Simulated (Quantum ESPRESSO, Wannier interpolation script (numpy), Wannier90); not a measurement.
# Spin Hall response of 2H NbTe2 monolayer, part 3 of 3

Wanted: a Wannier model of 2H NbTe2 monolayer with spin–orbit coupling and its spin Hall conductivity.

Quantum ESPRESSO and Wannier90; PBE, plane waves, spinors with spin–orbit coupling; Wannier interpolation.

So far. Step 3 (Relaxation): Over 8 geometries the lattice constant goes from 3.701 to 3.694 Å and the thickness between the outer atoms from 3.68 to 3.69 Å; the total force ends at 0.0091 eV/Å. Step 4 (SCF on spinors): The run, held to time reversal, converged; its Fermi energy lies at 1.68 eV on this program's zero.

## 10. Interpolation on dense meshes

Level of this step: Wannier interpolation of PBE plane-wave DFT on spinors with spin-orbit coupling, PseudoDojo norm-conserving fully relativistic potentials; rigid bands, intrinsic parts (Wannier interpolation script (numpy)).

Now the model is summed over the zone. Several meshes show the convergence; the finer ones use the symmetry of the state to skip equivalent points.

A script takes Wannier90's subspace and gauge as they are, with no iterations of its own, and reads the exact spin matrices. Pairs of states closer than 0.02 eV are damped in the spin and orbital sums (the key broadening serves the optics alone). Meshes are rounded to multiples of the Wannier mesh, and the results are averaged over the point group, which imposes its zeros and equalities. The cell holds 16.9 Å along the normal, vacuum included. Logs give S/cm of that cell; tables and results give the sheet's conductance, and components with a current or field along the normal have no meaning.

The input, berry.in:

```
seed = w
model = wannier90
reduce_mesh = true
fermi_energy = 1.67735
temperature = 100
threads = 4
electrons = 17
meshes = 52 52 1  108 108 1  164 164 1
outer_window = -10.51 19.94
frozen_window = -10.51 4.68
broadening = 0.1
plane = -0.5 -0.5 -0.0  1 0 0  0 1 0
plane_points = 61
node_window = 0.2
node_mesh = 14
```

Command:

```
python berry.py berry.in
```

Output:

```text
Wannier interpolation of Berry-phase quantities

 bands 94, functions 28, k-points 16 (4 4 1), neighbours 8
 states in the outer window: 80 to 92; frozen: 22 to 24
 subspace: Omega_I = 39.4685 A^2 [...]; least singular value of the projections 8.36e-02; [...]; share on the trial orbitals 0.8979
 total spread 70.3602 A^2
   n      centre (A)                     spread (A^2)
   1    0.0001   -0.0001    8.4550    10.0945
   2    0.0001   -0.0001    8.4550    10.0945
   3    0.0000    0.0000    8.4550     1.6942
   4    0.0000    0.0000    8.4550     1.6942
   5    0.0000    0.0078    8.4550     1.6185
   6    0.0000    0.0078    8.4550     1.6185
[...]
sums are averaged over 24 operations of the point group (12 with time reversal)
 Fermi level of the model for 17 electrons at 100 K: 1.6327 eV (-45 meV from the typed one)
 model ready after 1 s

 anomalous Hall conductivity at the Fermi level (S/cm)
   mesh            T = 0: yz          zx          xy    |  T: yz          zx          xy       seconds   points summed
   52   52    1          0.0         0.0         0.0  |         0.0         0.0         0.0       0.9      2704
  108  108    1          0.0         0.0         0.0  |         0.0         0.0         0.0       0.5      1200
  164  164    1          0.0         0.0         0.0  |         0.0         0.0         0.0       1.0      2576
 mesh 52 52 1: spin Hall z:xy x:yz y:zx     -21.8      -1.5      -8.2; orbital     300.7      20.6     427.6; Nernst   0.000   0.000   0.000
 mesh 108 108 1: spin Hall z:xy x:yz y:zx     -22.0      -1.3      -8.2; orbital     300.3      20.6     428.6; Nernst   0.000   0.000   0.000
 mesh 164 164 1: spin Hall z:xy x:yz y:zx     -21.9      -1.4      -8.2; orbital     300.5      20.6     428.2; Nernst   0.000   0.000   0.000
 largest part removed by the averaging on the shifted mesh 52 52 1 (noise of model and mesh): ahc 0, shc 0, ohc 0

 at the Fermi level, T = 100 K: states below 17.000, density of states 3.495 /eV a cell
[...]
plasma energies xx yy zz (eV):    1.829    1.829    0.000
[...]
spin Hall conductivity ((hbar/e) S/cm); rows current, columns field
   x         0.0        0.0        0.0
             0.0        0.0       -1.4
             0.0        8.2        0.0
   y         0.0        0.0        1.4
             0.0        0.0        0.0
            -8.2        0.0        0.0
   z         0.0      -21.9        0.0
            21.9        0.0        0.0
             0.0        0.0        0.0
 orbital (atom-centred) Hall conductivity ((hbar/e) S/cm); rows current, columns field
   x         0.0        0.0        0.0
             0.0        0.0       20.6
             0.0     -428.2        0.0
   y         0.0        0.0      -20.6
             0.0        0.0        0.0
           428.2        0.0        0.0
   z         0.0      300.5        0.0
          -300.5        0.0        0.0
             0.0        0.0        0.0
[...]
curvature map on 61 x 61 points: largest |Omega| x y z (A^2)        0.0        0.0        8.1

 touching points of neighbouring bands within 0.2 eV: 6 found (0 s; the search isn't exhaustive)
    k (fractional)              lower band  E-EF (eV)  Chern number
   0.2270  -0.1325   0.0000       17       0.084 line or unresolved
  -0.1324   0.2270   0.0000       17       0.084 line or unresolved
  -0.1854  -0.0023   0.0000       17       0.091 line or unresolved
  -0.0020  -0.1856   0.0000       17       0.091 line or unresolved
   0.1725  -0.2003   0.0000       17       0.090 line or unresolved
  -0.1997   0.1732   0.0000       17       0.091 line or unresolved

 done after 5 s
```

Wall time 5.1 s (4 threads of Arm Neoverse V2, shared host); peak memory 0.14 GiB; 12 s of CPU time.

The model misses the run's bands near the Fermi energy by more than 50 meV r.m.s. or 400 meV, so its sums are not taken as properties.

Read from the output:

* least singular value of the projections: 0.08364
* miss along the path near the Fermi energy, r.m.s.: 0.0929 eV
* miss along the path near the Fermi energy, largest: 0.4705 eV

## 11. Spin Hall conductivity by postw90

postw90 gives one component by its own formula, as a check of size and sign.

The input, w.win:

```
(the same file with)
berry = true
berry_task = shc
shc_method = qiao
berry_kmesh = 48 48 1
shc_alpha = 1
shc_beta = 2
shc_gamma = 3
kubo_adpt_smr = false
kubo_smr_fixed_en_width = 0.02
fermi_energy_min = 0.6774
fermi_energy_max = 2.6774
fermi_energy_step = 0.1
```

Command:

```
OMP_NUM_THREADS=1 mpirun -n 4 postw90.x w > shc.out
```

Output:

```text
[excerpt: banners, tables of k-points and intermediate centres left out]
                                    SYSTEM
                                    ------
                              Lattice Vectors (Ang)
                    a_1     3.694261   0.000000   0.000000
                    a_2    -1.847130   3.199324   0.000000
                    a_3     0.000000   0.000000  16.910000
                   Unit Cell Volume:     199.86160  (Ang^3)
                        Reciprocal-Space Vectors (Ang^-1)
                    b_1     1.700796   0.981955  -0.000000
                    b_2     0.000000   1.963910   0.000000
                    b_3     0.000000  -0.000000   0.371566
 *----------------------------------------------------------------------------*
 |   Site       Fractional Coordinate          Cartesian Coordinate (Ang)     |
 +----------------------------------------------------------------------------+
 | nb   1   0.00000   0.00000   0.50000   |    0.00000   0.00000   8.45500    |
 | te   1   0.33333   0.66667   0.60903   |   -0.00000   2.13288  10.29875    |
 | te   2   0.33333   0.66667   0.39097   |   -0.00000   2.13288   6.61125    |
 *----------------------------------------------------------------------------*
 *-------------------------------- POSTW90 -----------------------------------*
 |  Number of Wannier Functions               :                28             |
 |  Number of electrons per state             :                 1             |
 |  Scissor shift applied to conduction bands :             0.000             |
 |  Number of valence bands                   :       not defined             |
 |  Fermi energy     :      21 steps from    0.677 to    2.677 eV             |
 |  Output verbosity (1=low, 5=high)          :                 1             |
[... cut ...]
 | Completeness relation is fully satisfied [Eq. (B1), PRB 56, 12847 (1997)]  |
 +----------------------------------------------------------------------------+
 |                  b_k Vectors (Ang^-1) and Weights (Ang^2)                  |
 |                  ----------------------------------------                  |
 |            No.         b_k(x)      b_k(y)      b_k(z)        w_b           |
 |            ---        --------------------------------     --------        |
 +----------------------------------------------------------------------------+
 |                           b_k Directions (Ang^-1)                          |
 |                           -----------------------                          |
 |            No.           x           y           z                         |
 |            ---        --------------------------------                     |
 +----------------------------------------------------------------------------+
 Reading restart information from file w.chk :
 written on   at 00:42:51 ... done
 Reading overlaps from w.mmn in get_AA_R
 Computed and read Wannier centres different. This can happen for guiding_centres=T
 Reading spin matrices from w.spn in get_SS_R : Created
 Reading spin matrices from w.spn in get_SHC_R : Created
 Reading overlaps from w.mmn in get_SHC_R
 Properties calculated in module  b e r r y
   * Spin Hall Conductivity
     Qiao's SHC (Phys.Rev.B 98.214402)
     Fermi energy scan
 Calculation started
   k-points       wall      diff
 Interpolation grid: 48 48 1
 Using fixed smearing
       fixed smearing width    0.020 eV
 Output data files related to Spin Hall conductivity:
   * w-shc-fermiscan.dat
 All done: postw90 exiting
```

T = 0 K, mesh [48, 48, 1]. Table of spin Hall conductivity, z:xy by shift of the Fermi energy, zero at the Fermi energy typed for the model:

| shift of the Fermi energy (eV) | spin Hall conductivity, z:xy ((hbar/e) e²/h) |
| --- | --- |
| -1.000 | 0.17 |
| -0.900 | 0.341 |
| -0.800 | 0.668 |
| -0.700 | 0.961 |
| -0.600 | 0.493 |
| -0.500 | -0.022 |
| -0.400 | -0.605 |
| -0.300 | -0.059 |
| -0.200 | 0.03 |
| -0.100 | -0.07 |
| 0.000 | -0.132 |
| 0.100 | -0.103 |
| 0.200 | -0.065 |
| 0.300 | -0.049 |
| 0.400 | -0.045 |
| 0.500 | -0.047 |
| 0.600 | -0.056 |
| 0.700 | -0.066 |
| 0.800 | -0.09 |
| 0.900 | -0.11 |
| 1.000 | -0.044 |

The scan is centred on the Fermi energy typed for the model. At zero temperature and on this coarse mesh it is a rough check.

## 12. Results

```
Hall conductivities : none obtained
```

No Hall value is taken from this chain: the model missed its limits, as told above.

[Logs and program files are shortened in this print: banners, set-up blocks, solver, clock and traceback lines can be left out without a mark of their own.]

[Logs are printed without paths, hosts, clocks, repeated set-up lines and the standing remarks that a program may print on its own settings, such as how far it seeks lower states.]

[Hosts, paths, dates, database ids (printed as entryN), source tags and the programs' standing remarks are cut or masked in the printed files.]

[Where a cell is said to come from a database of computed structures, the database is the Materials Project.]

[Lattice constants of own cells that a recipe calls measured were typed without a cited source.]

[This study's Quantum ESPRESSO runs used version 7.5.]
